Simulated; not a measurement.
# Mg on W(110): change of the work function, part 3 of 5

Aim: the work function of W(110) at several coverages of Mg (longbridge site), and the dipole that each adsorbate carries.

Plane-wave DFT, LDA, built-in PAW (the session's first sound run).

So far, work function, upper face (eV): step 2 (the clean slab) 5.05; step 3 (17 atoms, coverage 0.25 ML, cell 2x2) 3.22.

### Step 4. The covered slab, k-mesh 6×6×1, coverage 0.5 ML

System of this step: MgW8 (Mg/W(110)). The cell holds 18 atoms: 16 W and 2 Mg. Its edges and angles: a = 5.473 Å, b = 5.473 Å, c = 27.321 Å, α = 90.0°, β = 90.0°, γ = 70.5°. Vacuum lies along c.

Another coverage, to see how the dipoles act on each other as their distance changes.

The input, input.yaml:

```yaml
crystal:
  lattice:
    - [4.468914857, -3.16, 0.0]
    - [4.468914857, 3.16, 0.0]
    - [0.0, 0.0, 27.3205971678]
  atoms:
    - { symbol: W, position: [0.0, 0.0, 0.3294217892] }
    - { symbol: W, position: [0.25, 0.25, 0.4112083407] }
    - { symbol: W, position: [0.0, 0.0, 0.4918113593] }
    - { symbol: W, position: [0.25, 0.25, 0.5695028785] }
    - { symbol: W, position: [0.0, 0.5, 0.3294217892] }
    - { symbol: W, position: [0.25, 0.75, 0.4112083407] }
    - { symbol: W, position: [0.0, 0.5, 0.4918113593] }
    - { symbol: W, position: [0.25, 0.75, 0.5695028785] }
    - { symbol: W, position: [0.5, 0.0, 0.3294217892] }
    - { symbol: W, position: [0.75, 0.25, 0.4112083407] }
    - { symbol: W, position: [0.5, 0.0, 0.4918113593] }
    - { symbol: W, position: [0.75, 0.25, 0.5695028785] }
    - { symbol: W, position: [0.5, 0.5, 0.3294217892] }
    - { symbol: W, position: [0.75, 0.75, 0.4112083407] }
    - { symbol: W, position: [0.5, 0.5, 0.4918113593] }
    - { symbol: W, position: [0.75, 0.75, 0.5695028785] }
    - { symbol: Mg, position: [0.0, 0.0, 0.6705782108] }
    - { symbol: Mg, position: [0.5, 0.5, 0.6705782108] }
kpoints:
  mp_grid: { grid: [6, 6, 1] }
hamiltonian:
  xc: lda
scf:
  occupations: { method: fermi_dirac, width: 0.1 }
  convergence: { dr2_threshold: 1.0e-08 }
efield:
  axis: 3
  dipole_correction: true
  ramp_position: 0.97
  ramp_width: 0.06
relax:
  f_tol: 0.02
  max_steps: 60
  constraints: [{ sites: [0, 1, 4, 5, 8, 9, 12, 13] }]
output:
  bader: true
  dos: { projected: true, e_range: [-8, 4] }
  write_potential: true
  write_density: true
  volumetric_format: npy
```

Launch:

```bash
dft run input.yaml --threads 4 --pin off --max-ram 6144MiB --backend cpu --events-out ev --progress --plain --runs-dir out
```

Numbers of over 12 decimals in the logs are rounded to 6 here.

Log:

```text
[...]
Crystal: 18 atoms, lattice volume = 771.630 Å³
Basis set: ecut = 420 eV, 15131 PW (Γ)
Bands: 147, of which v1, the nominal top of the filled ones, is band 122 counted from 1 (121 counted from 0)
Symmetry: 8 space group operations
[...]
k-points: 13 of 36
[...]
SCF iter   1: F=—  HF=-165869.014696 eV  |F-HF|=—  |Δ(HF+E_count)|=         —  Δρ=1.07e-2  dr2=2.38e1  ethr=1.77e-3  p=0.296 e·Å  D=6.93e-2 V/Å  ΔV_dip=-1.89 eV  dr2_dipole=1.06e1  V_vac-E_F(+/−)=3.73/5.62 eV  ⟨swp⟩=10.2  Hψ=9853  notcnv=0
[...]
SCF iter  11: F=-165868.500616 eV  HF=-165868.500616 eV  |F-HF|=6.98e-10  |Δ(HF+E_count)|=  5.53e-10  Δρ=2.58e-7  dr2=1.23e-9  ethr=4.10e-12  p=0.208 e·Å  D=4.87e-2 V/Å  ΔV_dip=-1.33 eV  dr2_dipole=5.29e-12  V_vac-E_F(+/−)=3.84/5.17 eV  ⟨swp⟩=10.0  Hψ=12191  notcnv=0
SCF 1 converged in 11 iterations: F = -165868.500616 eV  dr2 = 1.23e-9
[...]
relax step   1: F+E_penalty+E_count = -165868.50061645 eV  Δ(F+E_penalty+E_count) = +0.000e0 eV  max|allowed force component| = 1.061e0 eV/Å  Δτ_max = 0.0000 Å  (11 SCF iters, accepted)
[...]
SCF iter  10: F=-165868.984809 eV  HF=-165868.984809 eV  |F-HF|=1.05e-9  |Δ(HF+E_count)|=  5.53e-10  Δρ=3.40e-7  dr2=2.92e-9  ethr=2.33e-12  p=0.239 e·Å  D=5.61e-2 V/Å  ΔV_dip=-1.53 eV  dr2_dipole=2.15e-10  V_vac-E_F(+/−)=3.63/5.17 eV  ⟨swp⟩=12.1  Hψ=14164  notcnv=0
SCF 2 converged in 10 iterations: F = -165868.984809 eV  dr2 = 2.92e-9
relax step   2: F+E_penalty+E_count = -165868.98480935 eV  Δ(F+E_penalty+E_count) = -4.842e-1 eV  max|allowed force component| = 7.930e-1 eV/Å  Δτ_max = 0.1994 Å  (10 SCF iters, accepted)
[...]
SCF iter  10: F=-165869.198249 eV  HF=-165869.198249 eV  |F-HF|=5.82e-10  |Δ(HF+E_count)|=   5.79e-9  Δρ=3.08e-7  dr2=2.00e-9  ethr=2.50e-12  p=0.276 e·Å  D=6.46e-2 V/Å  ΔV_dip=-1.77 eV  dr2_dipole=4.24e-12  V_vac-E_F(+/−)=3.40/5.17 eV  ⟨swp⟩=11.5  Hψ=13523  notcnv=0
SCF 3 converged in 10 iterations: F = -165869.198249 eV  dr2 = 2.00e-9
[...]
relax step   3: F+E_penalty+E_count = -165869.19824927 eV  Δ(F+E_penalty+E_count) = -2.134e-1 eV  max|allowed force component| = 2.213e-1 eV/Å  Δτ_max = 0.1929 Å  (10 SCF iters, accepted)
[...]
relax step   4: F+E_penalty+E_count = -165869.22252984 eV  Δ(F+E_penalty+E_count) = -2.428e-2 eV  max|allowed force component| = 2.363e-1 eV/Å  Δτ_max = 0.1447 Å  (10 SCF iters, accepted)
[...]
relax step   5: F+E_penalty+E_count = -165869.23242184 eV  Δ(F+E_penalty+E_count) = -9.892e-3 eV  max|allowed force component| = 4.403e-2 eV/Å  Δτ_max = 0.0436 Å  (9 SCF iters, accepted)
SCF iter   1: F=—  HF=-165869.231841 eV  |F-HF|=—  |Δ(HF+E_count)|=         —  Δρ=1.44e-4  dr2=3.72e-4  ethr=7.10e-7  p=0.283 e·Å  D=6.65e-2 V/Å  ΔV_dip=-1.82 eV  dr2_dipole=7.57e-6  V_vac-E_F(+/−)=3.35/5.17 eV  ⟨swp⟩=2.8  Hψ=3174  notcnv=0
[...]
SCF iter   6: F=-165869.232585 eV  HF=-165869.232585 eV  |F-HF|=4.10e-9  |Δ(HF+E_count)|=   1.21e-8  Δρ=6.08e-7  dr2=9.42e-9  ethr=4.10e-12  p=0.283 e·Å  D=6.65e-2 V/Å  ΔV_dip=-1.82 eV  dr2_dipole=5.55e-10  V_vac-E_F(+/−)=3.35/5.17 eV  ⟨swp⟩=11.5  Hψ=14054  notcnv=0
SCF 6 converged in 6 iterations: F = -165869.232585 eV  dr2 = 9.42e-9
relax step   6: F+E_penalty+E_count = -165869.23258508 eV  Δ(F+E_penalty+E_count) = -1.632e-4 eV  max|allowed force component| = 6.326e-3 eV/Å  Δτ_max = 0.0024 Å  (6 SCF iters, accepted)
[...]
SCF converged after 6 iterations
Free energy (F): -165869.232585 eV
[...]
Internal energy: -165868.819801 eV  (E = F + TS)
E sigma→0 (E₀):  -165869.026193 eV
Entropy (-TS):   -0.412784 eV (-22.932 meV/atom)
Fermi energy:    5.079563 eV
Dipole field:    D = 0.066489 V/Å  (p = 0.283528 e·Å, saw-weighted, corrected)
Work function:   Φ+ = 3.3531 eV   Φ− = 5.1696 eV
[...]
--- Forces (eV/Å), atoms counted from 1 ---
  atom   1  W      0.00000000     0.00000000     0.95478016
  atom   2  W      0.00000000    -0.00000000    -0.86733787
  atom   3  W      0.00000000     0.00000000     0.00386098
  atom   4  W      0.00000000    -0.00000000    -0.00632612
  atom   5  W     -0.00000000     0.00000000     0.91363685
  atom   6  W     -0.00000000    -0.00000000    -1.00161258
  atom   7  W      0.00000000     0.00000000     0.00056517
  atom   8  W      0.00000000     0.00000000     0.00430556
  atom   9  W     -0.00000000     0.00000000     0.91363685
  atom  10  W     -0.00000000    -0.00000000    -1.00161258
  atom  11  W      0.00000000     0.00000000     0.00056517
  atom  12  W      0.00000000     0.00000000     0.00430556
  atom  13  W     -0.00000000     0.00000000     0.95478016
  atom  14  W      0.00000000    -0.00000000    -0.86733787
  atom  15  W      0.00000000     0.00000000     0.00386098
  atom  16  W      0.00000000    -0.00000000    -0.00632612
  atom  17  Mg    -0.00000000    -0.00000000    -0.00159064
  atom  18  Mg    -0.00000000    -0.00000000    -0.00159064
  max |Σ_I F_I| component: 5.63e-4 eV/Å
--- Band table (eV; the first three rows and the last of 13) ---
  k-point 0: bands = [... 118 lower, 5.4569, 5.6436, 5.7438, 5.8461, 5.8856, 6.1431, 6.1779, 6.2343, ... 21 higher]
  k-point 1: bands = [... 118 lower, 5.1716, 5.3131, 5.3756, 5.5096, 5.5760, 6.0323, 6.1496, 6.1530, ... 21 higher]
  k-point 2: bands = [... 118 lower, 4.5295, 4.6585, 4.8040, 4.9472, 5.2817, 5.3883, 5.5219, 5.7189, ... 21 higher]
  k-point 12: bands = [... 118 lower, 4.2804, 4.2876, 4.4447, 4.4638, 4.6342, 4.6863, 4.9423, 5.1077, ... 21 higher]
--- Relaxed structure (6 steps of the walk, 6 accepted, 0 SCFs on fresh bases) ---
  F+E_penalty+E_count = -165869.23258508 eV   max|allowed force component| = 6.326e-3 eV/Å
  atoms:
    - { symbol: W, position: [0.0, 0.0, 0.3294217892] }
    - { symbol: W, position: [0.25, 0.25, 0.4112083407] }
    - { symbol: W, position: [0, 0, 0.491444] }
    - { symbol: W, position: [0.25, 0.25, 0.571049] }
    - { symbol: W, position: [2.7755575615628914e-17, 0.5, 0.3294217892] }
    - { symbol: W, position: [0.25, 0.75, 0.4112083407] }
    - { symbol: W, position: [2.7755575615628914e-17, 0.5, 0.491888] }
    - { symbol: W, position: [0.25, 0.75, 0.569910] }
    - { symbol: W, position: [0.5, 2.7755575615628914e-17, 0.3294217892] }
    - { symbol: W, position: [0.75, 0.25, 0.4112083407] }
    - { symbol: W, position: [0.5, 2.7755575615628914e-17, 0.491888] }
    - { symbol: W, position: [0.75, 0.25, 0.569910] }
    - { symbol: W, position: [0.5, 0.5, 0.3294217892] }
    - { symbol: W, position: [0.75, 0.75, 0.4112083407] }
    - { symbol: W, position: [0.5, 0.5, 0.491444] }
    - { symbol: W, position: [0.75, 0.75, 0.571049] }
    - { symbol: Mg, position: [4.313324220700404e-18, -4.313324220700404e-18, 0.652604] }
    - { symbol: Mg, position: [0.5, 0.5, 0.652604] }
--- Bader charges: 18 sites ---
  site symbol  charge [e]  shift [e]
     0      W     -0.0514     0.0000
     1      W      0.0458     0.0000
     2      W      0.0321     0.0000
     3      W     -0.2114     0.0001
     4      W     -0.0529     0.0000
     5      W      0.0438     0.0000
     6      W      0.0495     0.0000
     7      W     -0.7693     0.0001
     8      W     -0.0529     0.0000
     9      W      0.0438     0.0000
    10      W      0.0494     0.0000
    11      W     -0.7693     0.0001
    12      W     -0.0514     0.0000
    13      W      0.0458     0.0000
    14      W      0.0321     0.0000
    15      W     -0.2114     0.0001
    16     Mg      0.9138     0.0001
    17     Mg      0.9138     0.0001
  estimated error of the sums over rays = 9.8e-4 e
```

Elapsed: 4.8 min, on 4 threads of Arm Neoverse V2, shared host; peak memory 3 GiB; 19 min of CPU time.

Step by step:

```csv
step,energy less that of the first step (eV),largest force component (eV/Å)
1,0.0000,1.0609
2,-0.4842,0.7930
3,-0.6976,0.2213
4,-0.7219,0.2363
5,-0.7318,0.0440
6,-0.7320,0.0063
```

Forces are held to the 8 operations that the run works with; a distortion that breaks them can't arise in this run.

The atoms that moved most (Å):

```csv
atom,dx,dy,dz,length
Mg18,0.000,0.000,-0.491,0.491
Mg17,0.000,0.000,-0.491,0.491
W4,0.000,0.000,0.042,0.042
W16,0.000,0.000,0.042,0.042
W12,0.000,0.000,0.011,0.011
W8,0.000,0.000,0.011,0.011
W3,0.000,0.000,-0.010,0.010
W15,0.000,0.000,-0.010,0.010
```

The relaxed structure:

```xyz
18
Lattice="4.4689 -3.1600 0.0000 4.4689 3.1600 0.0000 0.0000 0.0000 27.3206" Properties=species:S:1:pos:R:3
W     0.0000    0.0000    9.0000
W     2.2345    0.0000   11.2345
W     0.0000    0.0000   13.4265
W     2.2345    0.0000   15.6014
W     2.2345    1.5800    9.0000
W     4.4689    1.5800   11.2345
W     2.2345    1.5800   13.4387
W     4.4689    1.5800   15.5703
W     2.2345   -1.5800    9.0000
W     4.4689   -1.5800   11.2345
W     2.2345   -1.5800   13.4387
W     4.4689   -1.5800   15.5703
W     4.4689    0.0000    9.0000
W     6.7034    0.0000   11.2345
W     4.4689    0.0000   13.4265
W     6.7034    0.0000   15.6014
Mg    0.0000    0.0000   17.8295
Mg    4.4689    0.0000   17.8295
```

This step gave:

```yaml
energy_at_zero_smearing: -165869.0262 eV
work_function_upper_face: 3.353 eV
work_function_lower_face: 5.170 eV
dipole_along_the_normal: 0.2835 e·Å
step_between_the_vacuum_levels: -1.817 eV
```

The density of states has structure finer than the step of the table below, so its rows give means over 0.25 eV, whole bins alone (the curve runs from -8 to 1.98 eV). Peaks (eV: height): -3.400: 28.6, -3.220: 36.8, -2.770: 34.1, -2.680: 25.2, -2.590: 25.6, -1.830: 24.7, 1.500: 27.2.

Table of density of states by energy, zero at the Fermi level; means over each step:

energy (eV), density of states (states/eV a cell) and a bar:
```
    -7.75        1.0 
    -7.50        2.1 #
    -7.25        2.0 #
    -7.00        2.3 ##
    -6.75        1.9 #
    -6.50        1.9 #
    -6.25        5.2 #####
    -6.00        6.4 #######
    -5.75       11.7 #############
    -5.50        9.4 ##########
    -5.25       11.7 #############
    -5.00       11.4 #############
    -4.75       15.9 ##################
    -4.50       18.6 #####################
    -4.25       10.9 ############
    -4.00       13.1 ###############
    -3.75        9.6 ##########
    -3.50       14.1 ################
    -3.25       25.9 ##############################
    -3.00       18.0 ####################
    -2.75       25.2 #############################
    -2.50       19.8 #######################
    -2.25       20.8 ########################
    -2.00       19.9 #######################
    -1.75       22.1 #########################
    -1.50       20.1 #######################
    -1.25       15.7 ##################
    -1.00       13.1 ###############
    -0.75       14.7 ################
    -0.50       14.1 ################
    -0.25       11.6 #############
     0.00       13.1 ###############
     0.25       12.8 ##############
     0.50       13.7 ###############
     0.75       13.9 ################
     1.00       17.4 ####################
     1.25       18.3 #####################
     1.50       23.0 ##########################
     1.75       18.3 #####################
```

Projected DOS per atom over height of the atomic layer and energy from the Fermi level. Layers: W4 W4 W4 W4 Mg2 from below.

Values in states/eV, 22 rows by 5 columns, each cell a mean:
```
1.01 1.12 1.11 0.94 0.18
1.15 1.16 1.13 1.02 0.22
1.09 0.72 0.69 0.92 0.20
1.04 0.52 0.44 0.74 0.22
0.87 0.47 0.39 0.94 0.22
1.03 0.45 0.46 1.01 0.30
1.08 0.43 0.54 1.07 0.22
1.64 0.76 0.79 1.24 0.17
1.48 0.99 1.10 1.37 0.15
1.26 1.16 1.09 1.20 0.19
1.44 1.27 1.11 1.32 0.19
0.91 1.70 1.74 1.37 0.49
0.44 0.57 0.62 0.79 0.41
0.74 0.80 0.71 0.75 0.06
0.91 1.27 1.19 0.95 0.07
0.47 0.91 0.96 0.55 0.08
0.35 0.81 0.87 0.40 0.06
0.32 0.65 0.67 0.37 0.05
0.13 0.25 0.25 0.18 0.03
0.10 0.16 0.14 0.13 0.02
0.09 0.17 0.15 0.12 0.01
0.03 0.10 0.10 0.04 0.00
```
Columns: height of the atomic layer (Å) from 9 to 17.8; rows upwards: energy from the Fermi level (eV) from -7.96 to 1.95.

The relaxation took 6 steps and lowered the energy by 0.73 eV; the largest force on the free atoms ends at 0.0063 eV/Å.

The covered face has 3.35 eV, -1.69 eV against the clean one; the bare back face has moved by -0.01 eV, a measure of how thin the slab is.

### Step 5. Adsorbate added, k-mesh 12×12×1, coverage 1 ML

System of this step: MgW4 (Mg/W(110)). The cell holds 5 atoms: 4 W and 1 Mg. Its edges and angles: a = 2.737 Å, b = 2.737 Å, c = 27.321 Å, α = 90.0°, β = 90.0°, γ = 70.5°. Vacuum lies along c.

Another coverage, to see how the dipoles act on each other as their distance changes.

input.yaml, the sections that differ from step 4:

```yaml
crystal:
  lattice:
    - [2.2344574285, -1.58, 0.0]
    - [2.2344574285, 1.58, 0.0]
    - [0.0, 0.0, 27.3205971678]
  atoms:
    - { symbol: W, position: [0.0, 0.0, 0.3294217892] }
    - { symbol: W, position: [0.5, 0.5, 0.4112083407] }
    - { symbol: W, position: [0.0, 0.0, 0.4918113593] }
    - { symbol: W, position: [0.5, 0.5, 0.5695028785] }
    - { symbol: Mg, position: [0.0, 0.0, 0.6705782108] }
kpoints:
  mp_grid: { grid: [12, 12, 1] }
relax:
  f_tol: 0.02
  max_steps: 60
  constraints: [{ sites: [0, 1] }]
output:
  bader: true
  write_potential: true
  write_density: true
  volumetric_format: npy
# hamiltonian, scf, efield: as in step 4
```

Log:

```text
[...]
Crystal: 5 atoms, lattice volume = 192.908 Å³
Basis set: ecut = 420 eV, 3829 PW (Γ)
Bands: 40, of which v1, the nominal top of the filled ones, is band 33 counted from 1 (32 counted from 0)
Symmetry: 4 space group operations
[...]
k-points: 43 of 144
[...]
- { symbol: W, position: [0.5, 0.5, 0.570960] }
    - { symbol: Mg, position: [6.629537132083039e-18, -6.629537132083039e-18, 0.656765] }
--- Bader charges: 5 sites ---
  site symbol  charge [e]  shift [e]
     0      W     -0.0557     0.0000
     1      W      0.0385     0.0000
     2      W      0.0368     0.0000
     3      W     -0.9923     0.0000
     4     Mg      0.9727     0.0000
  estimated error of the sums over rays = 6.1e-4 e
[key lines of the parts left out:]
SCF converged after 5 iterations
Free energy (F): -42418.486684 eV
Fermi energy:    5.364536 eV
Dipole field:    D = 0.037428 V/Å  (p = 0.039901 e·Å, saw-weighted, corrected)
Work function:   Φ+ = 4.1221 eV   Φ− = 5.1447 eV
```

It took 44 s on 4 threads; peak memory 0.58 GiB; 2.9 min of CPU time.

Step by step:

```csv
step,energy less that of the first step (eV),largest force component (eV/Å)
1,0.0000,1.1452
2,-0.1782,0.4665
3,-0.2225,0.1660
4,-0.2235,0.0212
5,-0.2235,0.0003
```

The run keeps the 4 symmetry operations that it works with, so distortions that break them were not tested.

The atoms that moved most (Å):

```csv
atom,dx,dy,dz,length
Mg5,0.000,0.000,-0.377,0.377
W4,0.000,0.000,0.040,0.040
```

Final coordinates:

```xyz
5
Lattice="2.2345 -1.5800 0.0000 2.2345 1.5800 0.0000 0.0000 0.0000 27.3206" Properties=species:S:1:pos:R:3
W     0.0000    0.0000    9.0000
W     2.2345    0.0000   11.2345
W     0.0000    0.0000   13.4333
W     2.2345    0.0000   15.5990
Mg    0.0000    0.0000   17.9432
```

The relaxation took 5 steps and lowered the energy by 0.22 eV; the largest force on the free atoms ends at 2.8e-4 eV/Å.

The covered face has 4.12 eV, -0.92 eV against the clean one; the bare back face has moved by -0.04 eV, a measure of how thin the slab is.

### Step 6. Work function against coverage

This step: plane-wave DFT, LDA, built-in PAW; work function against coverage.

The runs are now put side by side.

Numbers from this step:

| Property | Result |
| --- | --- |
| work function of the clean face | 5.046 eV |
| largest change of the work function | -1.828 eV |

Table of work function of the covered face by coverage:

```csv
coverage (adsorbates/nm²),work function of the covered face (eV)
0.00,5.05
3.54,3.22
7.08,3.35
14.16,4.12
```

The dipole per adsorbate comes from the change of the cell's dipole. Coverage, by row:

```csv
coverage (1/nm²),coverage (ML),work function (eV),change (eV),"dipole per adsorbate, positive end outwards (debye)",mean height of the added atoms over the highest substrate atom (Å)
3.541,0.25,3.218,-1.828,1.347,2.156
7.081,0.5,3.353,-1.693,0.629,2.228
14.16,1,4.122,-0.9242,0.166,2.344
```

(Part 3 of 5 ends here.)

[Logs are printed without paths, hosts, clocks, repeated set-up lines and the standing remarks that a program may print on its own settings, such as how far it seeks lower states.]

[Hosts, paths, dates, database ids (printed as entryN), source tags and the programs' standing remarks are cut or masked in the printed files.]

[Maps of the electrostatic potential energy from the program leave out the sawtooth potential of an applied field or a dipole correction, so their vacuum need not be flat; planar profiles and work functions include it.]

[The density of states shown here was stored with 400 of the rows of the run's finer table, so its peaks can read low, often by over a quarter, or be missed, and its means over a window can be off by a tenth or more.]
